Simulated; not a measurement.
# 5-layer 1T-TiSe2 (AA) in a perpendicular field

What dipole does a perpendicular field induce in the 5-layer 1T-TiSe2 (AA)? A positive field points along +c.

Calculated with an electronic-structure code; plane-wave DFT, PBE-D3(BJ), built-in PAW.

Most raw output is cut from this account.

## (1) The starting structure

The cell holds 15 atoms: 10 Se and 5 Ti. Cell: a = 3.540 Å, b = 3.540 Å, c = 89.825 Å, α = 90.0°, β = 90.0°, γ = 120.0°. Regions: layer 1: 1T-TiSe2, 3 atoms (2 Se and 1 Ti); layer 2: 1T-TiSe2, 3 atoms (2 Se and 1 Ti); layer 3: 1T-TiSe2, 3 atoms (2 Se and 1 Ti); layer 4: 1T-TiSe2, 3 atoms (2 Se and 1 Ti); layer 5: 1T-TiSe2, 3 atoms (2 Se and 1 Ti). Vacuum lies along c.

## (2) Relaxing the slab

The starting cell is a guess, so the in-plane lattice and the atoms are relaxed first, with the slab cut off from its images along the normal.

File input.yaml:

```yaml
crystal:
  lattice:
    - [3.54, 0.0, 0.0]
    - [-1.77, 3.0657299294, 0.0]
    - [0.0, 0.0, 89.8246879533]
  atoms:
    - { symbol: Se, position: [0.6666666667, 0.3333333333, 0.3362104638] }
    - { symbol: Ti, position: [0.0, 0.0, 0.355163703] }
    - { symbol: Se, position: [0.3333333333, 0.6666666667, 0.3741169422] }
    - { symbol: Se, position: [0.6666666667, 0.3333333333, 0.4086286123] }
    - { symbol: Ti, position: [0.0, 0.0, 0.4275818515] }
    - { symbol: Se, position: [0.3333333333, 0.6666666667, 0.4465350907] }
    - { symbol: Se, position: [0.6666666667, 0.3333333333, 0.4810467608] }
    - { symbol: Ti, position: [0.0, 0.0, 0.5] }
    - { symbol: Se, position: [0.3333333333, 0.6666666667, 0.5189532392] }
    - { symbol: Se, position: [0.6666666667, 0.3333333333, 0.5534649093] }
    - { symbol: Ti, position: [0.0, 0.0, 0.5724181485] }
    - { symbol: Se, position: [0.3333333333, 0.6666666667, 0.5913713877] }
    - { symbol: Se, position: [0.6666666667, 0.3333333333, 0.6258830578] }
    - { symbol: Ti, position: [0.0, 0.0, 0.644836297] }
    - { symbol: Se, position: [0.3333333333, 0.6666666667, 0.6637895362] }
  periodic: [true, true, false]
kpoints:
  mp_grid: { grid: [12, 12, 1] }
hamiltonian:
  xc: pbe
  dispersion: d3bj
scf:
  occupations: { method: fermi_dirac, width: 0.05 }
  convergence: { dr2_threshold: 1.0e-09 }
relax:
  f_tol: 0.004
  max_steps: 90
  cell: {}
output:
  write_potential: true
  write_density: true
  volumetric_format: npy
```

Run with:

```
$ dft run input.yaml --threads 8 --pin off --max-ram 12288MiB --backend cpu --events-out ev --progress --plain --runs-dir out
```

The job ended after 5.7 min (8 threads of Arm Neoverse V2, shared host; peak memory 5.6 GiB).

Relaxation path:

| step | energy less that of the first step (eV) | largest force component (eV/Å) | volume (Å³) |
| --- | --- | --- | --- |
| 1 | 0.0000 | 1.4772 | 974.84 |
| 2 | -1.1489 | 0.6142 | 945.50 |
| 3 | -1.3341 | 0.0826 | 937.37 |
| 4 | -1.3879 | 0.0727 | 931.19 |
| 5 | -1.4391 | 0.0337 | 933.20 |
| 6 | -1.4888 | 0.0527 | 934.64 |
| 7 | -1.5238 | 0.0309 | 936.81 |
| 8 | -1.5444 | 0.0270 | 938.96 |
| 9 | -1.5434 | 0.0920 | 944.12 |
| 10 | -1.5477 | 0.0280 | 943.30 |
| 11 | -1.5478 | 0.0359 | 940.81 |
| 12 | -1.5488 | 0.0043 | 942.17 |
| 13 | -1.5488 | 0.0047 | 942.21 |
| 14 | -1.5488 | 0.0002 | 942.19 |
| 15* | -1.5479 | 0.0002 | 942.19 |

Relaxation steps marked * repeat the geometry before them on a plane-wave basis chosen anew for their cell, so energy and pressure can jump there. Relaxation steps 9, 11 were tried and not accepted.

The run keeps the 12 symmetry operations that it works with, so distortions that break them were not tested.

| cell as run | before | after | change |
| --- | --- | --- | --- |
| a (Å) | 3.540 | 3.480 | -1.7 % |
| b (Å) | 3.540 | 3.480 | -1.7 % |

The atoms that moved most (Å, along periodic axes as changes of fractional coordinates times the final cell, across vacuum about the mean position):

| atom | dx | dy | dz | length |
| --- | --- | --- | --- | --- |
| Se1 | 0.000 | 0.000 | 1.368 | 1.368 |
| Se15 | 0.000 | 0.000 | -1.368 | 1.368 |
| Ti14 | 0.000 | 0.000 | -1.236 | 1.236 |
| Ti2 | 0.000 | 0.000 | 1.236 | 1.236 |
| Se3 | 0.000 | 0.000 | 1.086 | 1.086 |
| Se13 | 0.000 | 0.000 | -1.086 | 1.086 |
| Se4 | 0.000 | 0.000 | 0.776 | 0.776 |
| Se12 | 0.000 | 0.000 | -0.776 | 0.776 |

Final coordinates:

```cif
data_structure
_symmetry_space_group_name_H-M 'P 1'
_symmetry_Int_Tables_number 1
_cell_length_a 3.4802
_cell_length_b 3.4802
_cell_length_c 89.8247
_cell_angle_alpha 90.000
_cell_angle_beta 90.000
_cell_angle_gamma 120.000
_cell_volume 942.19
loop_
_atom_site_label
_atom_site_type_symbol
_atom_site_fract_x
_atom_site_fract_y
_atom_site_fract_z
_atom_site_occupancy
Se1 Se 0.66667 0.33333 0.35144 1
Ti2 Ti 0.00000 0.00000 0.36893 1
Se3 Se 0.33333 0.66667 0.38621 1
Se4 Se 0.66667 0.33333 0.41727 1
Ti5 Ti 0.00000 0.00000 0.43457 1
Se6 Se 0.33333 0.66667 0.45189 1
Se7 Se 0.66667 0.33333 0.48269 1
Ti8 Ti 0.00000 0.00000 0.50000 1
Se9 Se 0.33333 0.66667 0.51731 1
Se10 Se 0.66667 0.33333 0.54811 1
Ti11 Ti 0.00000 0.00000 0.56543 1
Se12 Se 0.33333 0.66667 0.58273 1
Se13 Se 0.66667 0.33333 0.61379 1
Ti14 Ti 0.00000 0.00000 0.63107 1
Se15 Se 0.33333 0.66667 0.64856 1
```

This step gave:

| Item | Value |
| --- | --- |
| energy at zero smearing | -67211.9416 eV |

The lattice constant a goes from 3.540 to 3.480 Å.

## (3) Atoms held, field 0, start network

A sawtooth potential applies the field, turning back in the middle of the vacuum. With the dipole correction the typed value is the field outside the slab. The induced dipole is small, so the SCF threshold is tight.

The cell differs from the one that the last finished run ended in (c 89.825 → 44.689 Å).

File input.yaml:

```yaml
crystal:
  lattice:
    - [3.4802078689, 0.0, 0.0]
    - [-1.7401039344, 3.0139484249, 0.0]
    - [0.0, 0.0, 44.6887233564]
  atoms:
    - { symbol: Se, position: [0.6666666667, 0.3333333333, 0.2013930881] }
    - { symbol: Ti, position: [0.0, 0.0, 0.2365393333] }
    - { symbol: Se, position: [0.3333333333, 0.6666666667, 0.2712831438] }
    - { symbol: Se, position: [0.6666666667, 0.3333333333, 0.3337043534] }
    - { symbol: Ti, position: [0.0, 0.0, 0.3684858924] }
    - { symbol: Se, position: [0.3333333333, 0.6666666667, 0.4032961538] }
    - { symbol: Se, position: [0.6666666667, 0.3333333333, 0.4652127208] }
    - { symbol: Ti, position: [0.0, 0.0, 0.5] }
    - { symbol: Se, position: [0.3333333333, 0.6666666667, 0.5347872792] }
    - { symbol: Se, position: [0.6666666667, 0.3333333333, 0.5967038462] }
    - { symbol: Ti, position: [0.0, 0.0, 0.6315141076] }
    - { symbol: Se, position: [0.3333333333, 0.6666666667, 0.6662956466] }
    - { symbol: Se, position: [0.6666666667, 0.3333333333, 0.7287168562] }
    - { symbol: Ti, position: [0.0, 0.0, 0.7634606667] }
    - { symbol: Se, position: [0.3333333333, 0.6666666667, 0.7986069119] }
kpoints:
  mp_grid: { grid: [18, 18, 1] }
  band_path:
    path: [[0, 0, 0], [0.5, 0, 0], [0.33333333, 0.33333333, 0], [0, 0, 0]]
    npoints: 16
hamiltonian:
  xc: pbe
  dispersion: d3bj
scf:
  occupations: { method: fermi_dirac, width: 0.02585 }
  convergence: { dr2_threshold: 1.0e-10 }
efield:
  axis: 3
  dipole_correction: true
  ramp_position: 0.97
  ramp_width: 0.06
  amplitude: 0
output:
  dos: { projected: true, e_range: [-6, 5] }
  bader: true
  write_potential: true
  write_density: true
  volumetric_format: npy
  elf: true
```

It took 92 s on 8 threads; peak memory 4.5 GiB; 12 min of CPU time.

Numbers from this step:

```yaml
energy_at_zero_smearing: -67211.9356 eV
work_function_upper_face: 5.311 eV
dipole_along_the_normal: 9.88e-7 e·Å
```

The electron's electrostatic potential energy less the Fermi level oscillates, so the rows of the table below give means over windows of 5.81 Å about each position, cut where the curve ends. Its maxima inside the range that stand out by 2 % of the span (Å: eV): 13.6: 0.0892, 19.4: 0.0142, 25.3: 0.0142, 31.1: 0.0892. Its minima: 10.6: -6.31, 16.5: -6.38, 22.3: -6.38, 28.2: -6.38, 34.1: -6.31.

Running mean over a fixed 2.5 Å (it still follows the layers) of the planar mean; the ramp of the sawtooth is left out. The electron's electrostatic potential energy less the Fermi level by z; means over each step:

| z (Å) | electron's electrostatic potential energy less the Fermi level (eV) |
| --- | --- |
| 6.48 | 3.26 |
| 12.29 | -3.23 |
| 18.10 | -3.29 |
| 23.91 | -3.29 |
| 29.72 | -3.27 |
| 35.53 | -1.79 |

The density of states has structure finer than the step of the table below, so its rows give means over 0.25 eV, whole bins alone (the curve runs from -6 to 1.99 eV). Peaks (eV: height): -4.210: 21.4, -4.070: 21.3, -2.750: 24.2, -2.580: 30.1, -2.200: 37.6, 1.500: 58.9, 1.750: 35.1.

The density of states by energy, zero at the Fermi level; means over each step:

energy (eV), density of states (states/eV a cell) and a bar:
```
    -5.75        0.0 
    -5.50        0.5 
    -5.25        4.9 #####
    -5.00        6.6 ######
    -4.75       10.9 ###########
    -4.50       16.6 ################
    -4.25       11.2 ###########
    -4.00       11.6 ###########
    -3.75        8.2 ########
    -3.50        7.4 #######
    -3.25        9.7 #########
    -3.00       13.5 #############
    -2.75       18.0 #################
    -2.50       21.4 #####################
    -2.25       24.6 ########################
    -2.00       16.7 ################
    -1.75       12.3 ############
    -1.50       12.8 ############
    -1.25       11.8 ###########
    -1.00        8.8 #########
    -0.75        5.3 #####
    -0.50        3.6 ####
    -0.25        2.5 ##
     0.00        4.6 ####
     0.25        7.6 #######
     0.50       12.1 ############
     0.75       12.0 ############
     1.00        6.5 ######
     1.25       14.5 ##############
     1.50       31.0 ##############################
     1.75       25.9 #########################
```

Projected DOS per atom over height of the atomic layer and energy from the Fermi level. Layers: Se Ti Se Se Ti Se Se Ti Se Se Ti Se Se Ti Se from below.

Ten even steps from '_' (0.00 states/eV) to '@' (4.50 states/eV), each cell a mean:
```
__%%____##____##____##____%%__
..@@....@@....@@....@@....@@..
__::____--____--____--____::__
__==____==____==____==____==__
__--____--____--____--____--__
__..____..____..____..____..__
______________________________
______________________________
::__....__....__....__....__::
::__::::..::::..::::..::::__::
::..::::..::::..::::..::::..::
------------------------------
--::::--::----::----::--::::--
::..::::..::::..::::..::::..::
..__....__....__....__....__..
::__....__....__....__....__::
::......__....__....__......::
....::::..::::..::::..::::....
____::::..::::..::::..::::____
____....__....__....__....____
______________________________
______________________________
```
Columns: height of the atomic layer (Å) from 9 to 35.7 (not evenly spaced); rows upwards: energy from the Fermi level (eV) from -5.96 to 1.96.

The electronic bands at the labelled points (eV, zero at the Fermi level):

| point | band 107 | band 108 | band 109 | band 110 | band 111 | band 112 | band 113 | band 114 |
| --- | --- | --- | --- | --- | --- | --- | --- | --- |
| Γ | 0.51 | 0.51 | 0.52 | 0.52 | 0.52 | 0.52 | 0.53 | 0.53 |
| halfway | -0.84 | -0.78 | -0.74 | -0.59 | 0.20 | 0.26 | 0.33 | 0.37 |
| M | -1.19 | -1.04 | -0.93 | -0.86 | -0.21 | -0.12 | -0.04 | 0.02 |
| halfway | -2.06 | -1.99 | -1.80 | -1.64 | 0.54 | 0.63 | 0.74 | 0.84 |
| K | -2.22 | -2.22 | -2.14 | -2.14 | 1.26 | 1.26 | 1.26 | 1.28 |
| halfway | -1.27 | -1.10 | -0.97 | -0.89 | 0.60 | 0.64 | 0.69 | 0.75 |
| Γ | 0.51 | 0.51 | 0.52 | 0.52 | 0.52 | 0.52 | 0.53 | 0.53 |

Valence density in the ca plane at fractional y = 0.000, with atoms of Ti within 0.2 Å of it. It is the smooth field of the valence electrons, not physical close to the nuclei.

Ten steps, logarithmic in the rise over the least value, from '0' (0.00 × 1e0 e/Å³) to '9' (9.66 × 1e0 e/Å³), each cell a mean:
```
00000000000000000001125899631100000112489963
00000000000000000011223566422210001122356642
00000000000000000112332222233221111233222223
00000000000000000123333222233321112333322223
00000000000000000123333222233332112333322223
00000000000000000123332222233321112233222223
00000000000000000012223344322211001222234432
00000000000000000001124788522110000112478852
00000000000000000001125899731100000112589973
```
Columns run along c (16.0 Å, from fractional 0.04 to 0.40 of the cell), rows up along a (3.5 Å). Atoms in or near the plane, at fractional coordinates: Ti at (0.24, 0.00), Ti at (0.37, 0.00).

ELF in the ca plane at fractional y = 0.000, with atoms of Ti within 0.2 Å of it. It is the smooth field of the valence electrons, not physical close to the nuclei.

Values, 5 rows by 16 columns, each cell a mean:
```
0.00 0.00 0.00 0.00 0.00 0.01 0.10 0.22 0.39 0.38 0.22 0.07 0.10 0.21 0.44 0.34
0.00 0.00 0.00 0.00 0.00 0.09 0.47 0.65 0.29 0.31 0.65 0.28 0.39 0.63 0.23 0.38
0.00 0.00 0.00 0.00 0.01 0.18 0.64 0.73 0.45 0.47 0.73 0.38 0.50 0.72 0.38 0.55
0.00 0.00 0.00 0.00 0.00 0.06 0.36 0.56 0.28 0.28 0.56 0.22 0.31 0.53 0.25 0.32
0.00 0.00 0.00 0.00 0.00 0.01 0.06 0.14 0.38 0.37 0.14 0.04 0.07 0.14 0.40 0.34
```
Columns run along c (16.0 Å, from fractional 0.04 to 0.40 of the cell), rows up along a (3.5 Å). Atoms in or near the plane, at fractional coordinates: Ti at (0.24, 0.00), Ti at (0.37, 0.00).

Electrostatic potential energy in the ca plane at fractional y = 0.000, with atoms of Ti within 0.2 Å of it. With pseudopotentials it is smooth inside the atoms' cores, unlike the true potential.

Ten even steps from '0' (-32 eV) to '9' (10 eV), each cell a mean:
```
99999999999999999999974000268999999998400016
99999999999999999999986312578999999998631257
99999999999999999998888767888899999888876778
99999999999999999987778888887789998877888888
99999999999999999987678999887789998767889988
99999999999999999998888888888889999888888888
99999999999999999999887545788999999988754468
99999999999999999999985100378999999998510037
99999999999999999999973000168999999997300016
```
Columns run along c (16.0 Å, from fractional 0.04 to 0.40 of the cell; values clipped at the 3rd and 97th percentile), rows up along a (3.5 Å). Atoms in or near the plane, at fractional coordinates: Ti at (0.24, 0.00), Ti at (0.37, 0.00).

The work function of the upper face is 5.31 eV.

## (4) Atoms held, field 0.03 V/Å

input.yaml, as its differences from that of step 3:

```diff
@@ -37,6 +37,4 @@
   ramp_width: 0.06
-  amplitude: 0
+  amplitude: 0.03
 output:
-  dos: { projected: true, e_range: [-6, 5] }
-  bader: true
   write_potential: true
@@ -44,2 +42 @@
   volumetric_format: npy
-  elf: true
```

It took 84 s on 8 threads; peak memory 3.9 GiB.

The dipole is 0.0501 e·Å.

## (5) Atoms held, field -0.03 V/Å

input.yaml, as its differences from that of step 4:

```diff
@@ -37,3 +37,3 @@
   ramp_width: 0.06
-  amplitude: 0.03
+  amplitude: -0.03
 output:
```

Wall time 85 s (8 threads); peak memory 4 GiB; 11 min of CPU time.

The dipole is -0.0501 e·Å.

## (6) Atoms held, field 0.15 V/Å

input.yaml, as its differences from that of step 5:

```diff
@@ -37,3 +37,3 @@
   ramp_width: 0.06
-  amplitude: -0.03
+  amplitude: 0.15
 output:
```

Wall time 88 s (8 threads); peak memory 3.9 GiB.

The dipole is 0.251 e·Å.

## (7) Atoms held, field 0.25 V/Å

input.yaml, as its differences from that of step 6:

```diff
@@ -37,3 +37,3 @@
   ramp_width: 0.06
-  amplitude: 0.15
+  amplitude: 0.25
 output:
```

Run time: 87 s. Hardware: 8 threads; peak memory 3.9 GiB; 11 min of CPU time.

The dipole is 0.418 e·Å.

## (8) Atoms held, field -0.25 V/Å

input.yaml, as its differences from that of step 7:

```diff
@@ -37,4 +37,6 @@
   ramp_width: 0.06
-  amplitude: 0.25
+  amplitude: -0.25
 output:
+  dos: { projected: true, e_range: [-6, 5] }
+  bader: true
   write_potential: true
@@ -42 +44,2 @@
   volumetric_format: npy
+  elf: true
```

Elapsed: 1.7 min, on 8 threads; peak memory 4.5 GiB.

The dipole is -0.418 e·Å.

## (9) Response, atoms held

This step: plane-wave DFT, PBE-D3(BJ), built-in PAW; response to a field along the normal, atoms held.

The dipoles give the slope, and the difference of two potentials shows where the field is screened.

This step gave:

* equivalent conductor thickness p/(ε₀AE): 28.83 Å
* distance between the outer atoms: 26.69 Å

The dipole of the cell by applied field:

| applied field (V/Å) | dipole of the cell (e·Å) |
| --- | --- |
| -0.250 | -0.418 |
| -0.030 | -0.0501 |
| 0.000 | 9.9e-7 |
| 0.030 | 0.0501 |
| 0.150 | 0.251 |
| 0.250 | 0.418 |

Local field over the applied field, running mean. From the potentials at -0.03 and 0.03 V/Å; running mean over 2.5 Å. Local field over applied field against z:

| z (Å) | local field over applied field |
| --- | --- |
| 6 | 0.965 |
| 8 | 0.461 |
| 10 | 0.0253 |
| 12 | 0.00949 |
| 14 | 0.0104 |
| 16 | 0.00116 |
| 18 | 2.1e-4 |
| 20 | 0.00108 |
| 22 | 4.1e-4 |
| 24 | 7.8e-4 |
| 26 | 5.5e-4 |
| 28 | 1.2e-4 |
| 30 | 0.00780 |
| 32 | 0.00528 |
| 34 | 0.0113 |
| 36 | 0.222 |
| 38 | 0.875 |
| 40 | 0.998 |

(Part 1 of 2 ends here.)

[Logs are printed without paths, hosts, clocks, repeated set-up lines and the standing remarks that a program may print on its own settings, such as how far it seeks lower states.]

[Hosts, paths, dates, database ids (printed as entryN), source tags and the programs' standing remarks are cut or masked in the printed files.]

[Maps of the electrostatic potential energy from the program leave out the sawtooth potential of an applied field or a dipole correction, so their vacuum need not be flat; planar profiles and work functions include it.]

[The density of states shown here was stored with 400 of the rows of the run's finer table, so its peaks can read low, often by over a quarter, or be missed, and its means over a window can be off by a tenth or more.]
